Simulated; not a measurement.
# linear Ga chain under tension and compression, part 2 of 3

Aim: how do moment and conductance of the linear Ga chain follow its length?

DFT LDA, plane waves, PAW; relaxation of a chain's period (the session's first sound run).

So far. Step 2 (The relaxed wire): The cell's length comes to 2.236 Å with no moment.

**3. The chain at a fixed length, period over the relaxed period 0.88, k-mesh 1×1×41**

This step: DFT LDA, plane waves, PAW; channels and complex bands of a perfect chain.

The period is set to 0.88 times the relaxed one: shorter bonds widen the bands.

The cell differs from the one that the last finished run ended in (c 2.236 → 1.967 Å).

input.yaml

```yaml
crystal:
  lattice:
    - [7.5, 0.0, 0.0]
    - [0.0, 7.5, 0.0]
    - [0.0, 0.0, 1.9673027737]
  atoms:
    - { symbol: Ga, position: [0.5, 0.5, 0.0], spin: 0.5 }
magnetization:
  spin_polarized: true
kpoints:
  mp_grid: { grid: [1, 1, 41] }
scf:
  occupations: { method: fermi_dirac, width: 0.05 }
hamiltonian:
  xc: lda
output:
  transmission:
    e_range: [-2, 2]
    de: 0.035
    kmesh: [1, 1]
    reduced_basis: true
    leads: [[0, 0]]
  stress: true
```

Command:

```sh
dft run input.yaml --threads 4 --pin off --max-ram 8192MiB --backend cpu --events-out ev --progress --plain --runs-dir out
```

Numbers of over 12 decimals in the logs are rounded to 6 here.

Log:

```text
[...]
Crystal: 1 atoms, lattice volume = 110.661 Å³
Basis set: ecut = 420 eV, 2159 PW (Γ)
Bands: 11, of which v1, the nominal top of the filled ones, is band 7 counted from 1 (6 counted from 0)
Symmetry: 16 space group operations
[...]
k-points: 21 of 41
[...]
Starting moments: Σ|m| = 0.5 μB on 1 of 1 site
[...]
SCF iter   1: F=—  HF=-3704.948442 eV  |F-HF|=—  |Δ(HF+E_count)|=         —  Δρ=2.82e-2 (↑2.82e-2 ↓2.15e-2)  dr2=6.70e-1  dr2_m=4.98e-1  M=0.057 μB ∫|m|=0.057 μB  β_m=0.30  ethr=3.10e-3  ⟨swp⟩=6.1  Hψ=3142  notcnv=0
[...]
spin=Collinear: Resta preconditioning applied to the charge; magnetization (m = ρ↑ − ρ↓) channel mixes plain (no charge-response kernel on spin).
SCF iter   2: F=—  HF=-3704.782719 eV  |F-HF|=—  |Δ(HF+E_count)|=   1.66e-1  Δρ=1.93e-2 (↑1.93e-2 ↓1.52e-2)  dr2=2.75e-1  dr2_m=2.49e-1  M=0.047 μB ∫|m|=0.047 μB  β_m=0.30  ethr=3.10e-3  ⟨swp⟩=1.5  Hψ=851  notcnv=0  defer=11
[...]
SCF iter  14: F=-3704.682001 eV  HF=-3704.682001 eV  |F-HF|=4.55e-13  |Δ(HF+E_count)|=  1.15e-10  Δρ=9.21e-9 (↑3.28e-9 ↓9.21e-9)  dr2=9.28e-14  dr2_m=2.79e-14  M=-0.000 μB ∫|m|=0.000 μB  ethr=1.00e-12  ⟨swp⟩=2.0  Hψ=789  notcnv=0
SCF 1 converged in 14 iterations: F = -3704.682001 eV  dr2 = 9.28e-14
[...]
transmission: 6 of 36 steps passed
transmission: 9 of 36 steps passed
[...]
transmission: 36 of 36 steps passed
SCF converged after 14 iterations
Magnetization: -0.0000 μB (6.5000 up, 6.5000 down)
Absolute magnetization: 0.0000 μB (∫|ρ↑−ρ↓|, with the PAW one-centre terms)
[...]
Per-site moments (μB) at R_I (Å): [(-5.961449600363853e-8, 0.811512)]
Free energy (F): -3704.682001 eV
[...]
Internal energy: -3704.674988 eV  (E = F + TS)
E sigma→0 (E₀):  -3704.678494 eV
Entropy (-TS):   -0.007014 eV (-7.014 meV/atom)
Fermi energy:    -2.457335 eV
[...]
--- Stress (GPa, compression-positive) ---
        0.171836       0.000000       0.000000
        0.000000       0.171836       0.000000
        0.000000       0.000000      16.883382
  P = ⅓ Tr σ = 5.7424 GPa (57.424 kbar)
--- Band table (eV; the first three rows and the last of 42) ---
  k-point 0 ↑: bands = [... 3 lower, -16.6951, -16.6951, -10.7191, -3.1728, -3.1728, 1.0139, 2.4528, 3.7630]
  k-point 1 ↑: bands = [... 3 lower, -16.7058, -16.7058, -10.7002, -3.1448, -3.1448, 1.0364, 2.4756, 3.7855]
  k-point 2 ↑: bands = [... 3 lower, -16.7374, -16.7374, -10.6433, -3.0609, -3.0609, 1.1037, 2.5440, 3.8530]
  k-point 20 ↓: bands = [... 3 lower, -17.2063, -16.3222, -3.1238, 1.2545, 6.0280, 6.0280, 8.4857, 8.4857]
--- Transmission ---
  basis      : 497 plane waves across, 3 finite elements along
  points     : 1, standing for a mesh of 1 x 1
  filling    : by the input's occupations and mesh, since the crystals that have channels conduct as metals do. If one of these is a semiconductor, that mesh has misplaced its level
  energies   : 115 from -2.000000 to 1.990000 eV about the Fermi level, 0.035000 eV apart; the leads are filled to 0.000000 eV, and channels, transmission and decay are at -0.005000 eV
  crystal 0  : Ga1, at the sites [0, 0], period 1.9673 Å: whole cells are its period
    offset         : up to 0.0000 Å between an atom of the period and one for which it stands
    filled         : 9.5 meV under the level at which it is neutral
    channels       : 2.000000e0 up, 2.000000e0 down
    conductance    : 2.7549e14 S/m² at 300 K; may be off by some 0.0 % by where its bands' edges are placed, 0.0 % from the distance to neutral
```

The job ended after 15 s (4 threads of Arm Neoverse V2, shared host; peak memory 0.41 GiB).

Reading the cycles: dr2 is the Hartree energy of the density residual (eV), the measure of convergence; HF is the Harris–Foulkes estimate of the energy, which meets the free energy F at convergence.

Numbers from this step:

```
energy at zero smearing                                   : -3704.6785 eV
channels at the energy nearest the Fermi level, spin up   : 2
channels at the energy nearest the Fermi level, spin down : 2
conductance of the lead as this run defines it            : 2.000 G₀
band gap                                                  : 0 eV
```

Table of open channels of the lead by energy, zero at the Fermi level:

```
energy (eV)  spin up  spin down
     -2.000        1          1
     -1.790        1          1
     -1.615        1          1
     -1.405        1          1
     -1.195        1          1
     -0.985        1          1
     -0.810        1          1
     -0.600        2          2
     -0.390        2          2
     -0.215        2          2
     -0.005        2          2
      0.205        2          2
      0.415        2          2
      0.590        2          2
      0.800        2          2
      1.010        2          2
      1.185        2          2
      1.395        2          2
      1.605        2          2
      1.815        2          2
```

At the computed energy nearest the Fermi level there are 2 spin-up and 2 spin-down channels, and the thermal average gives 2.00 G₀.

**4. The chain at a fixed length, period over the relaxed period 0.92, k-mesh 1×1×39**

The period is set to 0.92 times the relaxed one: shorter bonds widen the bands.

The cell differs from the one that the last finished run ended in (c 1.967 → 2.057 Å).

input.yaml: that of step 3 with these lines changed.

```diff
@@ -4,3 +4,3 @@
     - [0.0, 7.5, 0.0]
-    - [0.0, 0.0, 1.9673027737]
+    - [0.0, 0.0, 2.0567256271]
   atoms:
@@ -10,3 +10,3 @@
 kpoints:
-  mp_grid: { grid: [1, 1, 41] }
+  mp_grid: { grid: [1, 1, 39] }
 scf:
```

Log:

```text
[...]
Crystal: 1 atoms, lattice volume = 115.691 Å³
Basis set: ecut = 420 eV, 2263 PW (Γ)
Bands: 11, of which v1, the nominal top of the filled ones, is band 7 counted from 1 (6 counted from 0)
Symmetry: 16 space group operations
[...]
k-points: 20 of 39
[...]
Starting moments: Σ|m| = 0.5 μB on 1 of 1 site
[...]
--- Transmission ---
  basis      : 497 plane waves across, 3 finite elements along
  points     : 1, standing for a mesh of 1 x 1
[...]
crystal 0  : Ga1, at the sites [0, 0], period 2.0567 Å: whole cells are its period
[...]
filled         : 9.2 meV over the level at which it is neutral
    channels       : 2.000000e0 up, 2.000000e0 down
[...]
[key lines of the parts left out:]
SCF converged after 14 iterations
Magnetization: -0.0000 μB (6.5000 up, 6.5000 down)
Free energy (F): -3705.082641 eV
Fermi energy:    -2.408345 eV
P = ⅓ Tr σ = 3.1557 GPa (31.557 kbar)
```

Elapsed: 15 s, on 4 threads; peak memory 0.41 GiB; 49 s of CPU time.

At the computed energy nearest the Fermi level there are 2 spin-up and 2 spin-down channels, and the thermal average gives 2.00 G₀.

**5. At a set period, period over the relaxed period 0.96, k-mesh 1×1×38**

The period is set to 0.96 times the relaxed one: shorter bonds widen the bands.

The cell differs from the one that the last finished run ended in (c 2.057 → 2.146 Å).

input.yaml: that of step 4 with these lines changed.

```diff
@@ -4,3 +4,3 @@
     - [0.0, 7.5, 0.0]
-    - [0.0, 0.0, 2.0567256271]
+    - [0.0, 0.0, 2.1461484804]
   atoms:
@@ -10,3 +10,3 @@
 kpoints:
-  mp_grid: { grid: [1, 1, 39] }
+  mp_grid: { grid: [1, 1, 38] }
 scf:
```

Log:

```text
[...]
Crystal: 1 atoms, lattice volume = 120.721 Å³
Basis set: ecut = 420 eV, 2351 PW (Γ)
Bands: 11, of which v1, the nominal top of the filled ones, is band 7 counted from 1 (6 counted from 0)
Symmetry: 16 space group operations
[...]
k-points: 20 of 38
[...]
Starting moments: Σ|m| = 0.5 μB on 1 of 1 site
[...]
--- Transmission ---
  basis      : 497 plane waves across, 3 finite elements along
  points     : 1, standing for a mesh of 1 x 1
[...]
crystal 0  : Ga1, at the sites [0, 0], period 2.1461 Å: whole cells are its period
[...]
filled         : 12.9 meV over the level at which it is neutral
    channels       : 2.000000e0 up, 2.000000e0 down
[...]
[key lines of the parts left out:]
SCF converged after 14 iterations
Magnetization: 0.0000 μB (6.5000 up, 6.5000 down)
Free energy (F): -3705.278422 eV
Fermi energy:    -2.375701 eV
P = ⅓ Tr σ = 1.3501 GPa (13.501 kbar)
```

Run time: 15 s. Hardware: 4 threads; peak memory 0.4 GiB.

At the computed energy nearest the Fermi level there are 2 spin-up and 2 spin-down channels, and the thermal average gives 2.00 G₀.

**6. At a set period, period over the relaxed period 1, k-mesh 1×1×36**

The period is set to 1.0 times the relaxed one, as the point of reference.

input.yaml: that of step 5 with these lines changed.

```diff
@@ -4,3 +4,3 @@
     - [0.0, 7.5, 0.0]
-    - [0.0, 0.0, 2.1461484804]
+    - [0.0, 0.0, 2.2355713338]
   atoms:
@@ -10,3 +10,3 @@
 kpoints:
-  mp_grid: { grid: [1, 1, 38] }
+  mp_grid: { grid: [1, 1, 36] }
 scf:
```

Log:

```text
[...]
Crystal: 1 atoms, lattice volume = 125.751 Å³
Basis set: ecut = 420 eV, 2463 PW (Γ)
Bands: 11, of which v1, the nominal top of the filled ones, is band 7 counted from 1 (6 counted from 0)
Symmetry: 16 space group operations
[...]
k-points: 19 of 36
[...]
Starting moments: Σ|m| = 0.5 μB on 1 of 1 site
[...]
--- Transmission ---
  basis      : 497 plane waves across, 3 finite elements along
  points     : 1, standing for a mesh of 1 x 1
[...]
crystal 0  : Ga1, at the sites [0, 0], period 2.2356 Å: whole cells are its period
[...]
filled         : 6.0 meV over the level at which it is neutral
    channels       : 2.000000e0 up, 2.000000e0 down
[...]
[key lines of the parts left out:]
SCF converged after 14 iterations
Magnetization: 0.0000 μB (6.5000 up, 6.5000 down)
Free energy (F): -3705.332818 eV
Fermi energy:    -2.355370 eV
P = ⅓ Tr σ = 0.1236 GPa (1.236 kbar)
```

Elapsed: 14 s, on 4 threads; peak memory 0.4 GiB; 46 s of CPU time.

Table of open channels of the lead by energy, zero at the Fermi level:

```
energy (eV)  spin up  spin down
     -2.000        1          1
     -1.895        1          1
     -1.790        1          1
     -1.685        1          1
     -1.615        1          1
     -1.510        1          1
     -1.405        0          0
     -1.300        0          0
     -1.195        0          0
     -1.090        0          0
     -0.985        0          0
     -0.915        0          0
     -0.810        0          0
     -0.705        0          0
     -0.600        0          0
     -0.495        2          2
     -0.390        2          2
     -0.285        2          2
     -0.215        2          2
     -0.110        2          2
     -0.005        2          2
      0.100        2          2
      0.205        2          2
      0.310        2          2
      0.415        2          2
      0.485        2          2
      0.590        3          3
      0.695        3          3
      0.800        3          3
      0.905        3          3
      1.010        3          3
      1.115        3          3
      1.185        3          3
      1.290        3          3
      1.395        3          3
      1.500        3          3
      1.605        3          3
      1.710        3          3
      1.815        3          3
      1.885        3          3
```

At the computed energy nearest the Fermi level there are 2 spin-up and 2 spin-down channels, and the thermal average gives 2.00 G₀.

**7. The chain at a fixed length, period over the relaxed period 1.04, k-mesh 1×1×35**

The period is set to 1.04 times the relaxed one: longer bonds narrow the bands.

The cell differs from the one that the last finished run ended in (c 2.236 → 2.325 Å).

input.yaml: that of step 6 with these lines changed.

```diff
@@ -4,3 +4,3 @@
     - [0.0, 7.5, 0.0]
-    - [0.0, 0.0, 2.2355713338]
+    - [0.0, 0.0, 2.3249941871]
   atoms:
@@ -10,3 +10,3 @@
 kpoints:
-  mp_grid: { grid: [1, 1, 36] }
+  mp_grid: { grid: [1, 1, 35] }
 scf:
```

Log:

```text
[...]
Crystal: 1 atoms, lattice volume = 130.781 Å³
Basis set: ecut = 420 eV, 2527 PW (Γ)
Bands: 11, of which v1, the nominal top of the filled ones, is band 7 counted from 1 (6 counted from 0)
Symmetry: 16 space group operations
[...]
k-points: 18 of 35
[...]
Starting moments: Σ|m| = 0.5 μB on 1 of 1 site
[...]
--- Transmission ---
  basis      : 497 plane waves across, 3 finite elements along
  points     : 1, standing for a mesh of 1 x 1
[...]
crystal 0  : Ga1, at the sites [0, 0], period 2.3250 Å: whole cells are its period
[...]
filled         : 5.9 meV under the level at which it is neutral
    channels       : 3.000000e0 up, 3.000000e0 down
[...]
[key lines of the parts left out:]
SCF converged after 14 iterations
Magnetization: 0.0000 μB (6.5000 up, 6.5000 down)
Free energy (F): -3705.301881 eV
Fermi energy:    -2.330617 eV
P = ⅓ Tr σ = -0.1106 GPa (-1.106 kbar)
```

Run time: 13 s. Hardware: 4 threads; peak memory 0.41 GiB; 43 s of CPU time.

At the computed energy nearest the Fermi level there are 3 spin-up and 3 spin-down channels, and the thermal average gives 3.00 G₀. The change of length costs 0.034 eV a cell and leaves no moment.

For the conductance of the lead as this run defines it, step 3 gave 2.00 G₀; this run, with period over the relaxed period 1.04 and k-mesh 1×1×35, gives 3.00 G₀ (+50 %).

**8. The chain at a fixed length, period over the relaxed period 1.08, k-mesh 1×1×34**

The period is set to 1.08 times the relaxed one: longer bonds narrow the bands.

The cell differs from the one that the last finished run ended in (c 2.325 → 2.414 Å).

input.yaml: that of step 7 with these lines changed.

```diff
@@ -4,3 +4,3 @@
     - [0.0, 7.5, 0.0]
-    - [0.0, 0.0, 2.3249941871]
+    - [0.0, 0.0, 2.4144170405]
   atoms:
@@ -10,3 +10,3 @@
 kpoints:
-  mp_grid: { grid: [1, 1, 35] }
+  mp_grid: { grid: [1, 1, 34] }
 scf:
```

Log:

```text
[...]
Crystal: 1 atoms, lattice volume = 135.811 Å³
Basis set: ecut = 420 eV, 2633 PW (Γ)
Bands: 11, of which v1, the nominal top of the filled ones, is band 7 counted from 1 (6 counted from 0)
Symmetry: 16 space group operations
[...]
k-points: 18 of 34
[...]
Starting moments: Σ|m| = 0.5 μB on 1 of 1 site
[...]
--- Transmission ---
  basis      : 497 plane waves across, 3 finite elements along
  points     : 1, standing for a mesh of 1 x 1
[...]
crystal 0  : Ga1, at the sites [0, 0], period 2.4144 Å: whole cells are its period
[...]
filled         : 11.2 meV under the level at which it is neutral
    channels       : 3.000000e0 up, 3.000000e0 down
[...]
[key lines of the parts left out:]
SCF converged after 14 iterations
Magnetization: 0.0000 μB (6.5000 up, 6.5000 down)
Free energy (F): -3705.281772 eV
Fermi energy:    -2.266007 eV
P = ⅓ Tr σ = -0.0248 GPa (-0.248 kbar)
```

Elapsed: 15 s, on 4 threads; peak memory 0.41 GiB.

At the computed energy nearest the Fermi level there are 3 spin-up and 3 spin-down channels, and the thermal average gives 3.00 G₀. The change of length costs 0.054 eV a cell and leaves no moment.

For the conductance of the lead as this run defines it, step 3 gave 2.00 G₀; this run, with period over the relaxed period 1.08 and k-mesh 1×1×34, gives 3.00 G₀ (+50 %).

**9. At a set period, period over the relaxed period 1.13, k-mesh 1×1×32**

The period is set to 1.13 times the relaxed one: longer bonds narrow the bands.

The cell differs from the one that the last finished run ended in (c 2.414 → 2.526 Å).

input.yaml: that of step 8 with these lines changed.

```diff
@@ -4,3 +4,3 @@
     - [0.0, 7.5, 0.0]
-    - [0.0, 0.0, 2.4144170405]
+    - [0.0, 0.0, 2.5261956071]
   atoms:
@@ -10,3 +10,3 @@
 kpoints:
-  mp_grid: { grid: [1, 1, 34] }
+  mp_grid: { grid: [1, 1, 32] }
 scf:
```

Log:

```text
[...]
Crystal: 1 atoms, lattice volume = 142.099 Å³
Basis set: ecut = 420 eV, 2777 PW (Γ)
Bands: 11, of which v1, the nominal top of the filled ones, is band 7 counted from 1 (6 counted from 0)
Symmetry: 16 space group operations
[...]
k-points: 17 of 32
[...]
Starting moments: Σ|m| = 0.5 μB on 1 of 1 site
[...]
--- Transmission ---
  basis      : 497 plane waves across, 4 finite elements along
  points     : 1, standing for a mesh of 1 x 1
[...]
crystal 0  : Ga1, at the sites [0, 0], period 2.5262 Å: whole cells are its period
[...]
filled         : 24.9 meV over the level at which it is neutral
    channels       : 3.000000e0 up, 3.000000e0 down
[...]
[key lines of the parts left out:]
SCF converged after 14 iterations
Magnetization: 0.0000 μB (6.5000 up, 6.5000 down)
Free energy (F): -3705.239143 eV
Fermi energy:    -2.212904 eV
P = ⅓ Tr σ = -0.4438 GPa (-4.438 kbar)
```

The job ended after 17 s (4 threads; peak memory 0.47 GiB).

At the computed energy nearest the Fermi level there are 3 spin-up and 3 spin-down channels, and the thermal average gives 3.00 G₀. The change of length costs 0.098 eV a cell and leaves no moment.

For the conductance of the lead as this run defines it, step 3 gave 2.00 G₀; this run, with period over the relaxed period 1.13 and k-mesh 1×1×32, gives 3.00 G₀ (+50 %).

**10. At a set period, period over the relaxed period 1.2, k-mesh 1×1×30**

The period is set to 1.2 times the relaxed one: longer bonds narrow the bands.

The cell differs from the one that the last finished run ended in (c 2.526 → 2.683 Å).

input.yaml: that of step 9 with these lines changed.

```diff
@@ -4,3 +4,3 @@
     - [0.0, 7.5, 0.0]
-    - [0.0, 0.0, 2.5261956071]
+    - [0.0, 0.0, 2.6826856005]
   atoms:
@@ -10,3 +10,3 @@
 kpoints:
-  mp_grid: { grid: [1, 1, 32] }
+  mp_grid: { grid: [1, 1, 30] }
 scf:
```

Log:

```text
[...]
Crystal: 1 atoms, lattice volume = 150.901 Å³
Basis set: ecut = 420 eV, 3017 PW (Γ)
Bands: 11, of which v1, the nominal top of the filled ones, is band 7 counted from 1 (6 counted from 0)
Symmetry: 16 space group operations
[...]
k-points: 16 of 30
[...]
Starting moments: Σ|m| = 0.5 μB on 1 of 1 site
[...]
--- Transmission ---
  basis      : 497 plane waves across, 4 finite elements along
  points     : 1, standing for a mesh of 1 x 1
[...]
crystal 0  : Ga1, at the sites [0, 0], period 2.6827 Å: whole cells are its period
[...]
filled         : 2.3 meV under the level at which it is neutral
    channels       : 3.000000e0 up, 3.000000e0 down
[...]
[key lines of the parts left out:]
SCF converged after 16 iterations
Magnetization: 0.0001 μB (6.5000 up, 6.5000 down)
Free energy (F): -3705.158427 eV
Fermi energy:    -2.076399 eV
P = ⅓ Tr σ = -0.4193 GPa (-4.193 kbar)
```

Run time: 21 s. Hardware: 4 threads; peak memory 0.44 GiB; 72 s of CPU time.

At the computed energy nearest the Fermi level there are 3 spin-up and 3 spin-down channels, and the thermal average gives 3.00 G₀. The change of length costs 0.181 eV a cell and leaves no moment.

For the conductance of the lead as this run defines it, step 3 gave 2.00 G₀; this run, with period over the relaxed period 1.2 and k-mesh 1×1×30, gives 3.00 G₀ (+50 %).

(Continued in part 3 of 3.)

[Logs are printed without paths, hosts, clocks, repeated set-up lines and the standing remarks that a program may print on its own settings, such as how far it seeks lower states.]

[Hosts, paths, dates, database ids (printed as entryN), source tags and the programs' standing remarks are cut or masked in the printed files.]
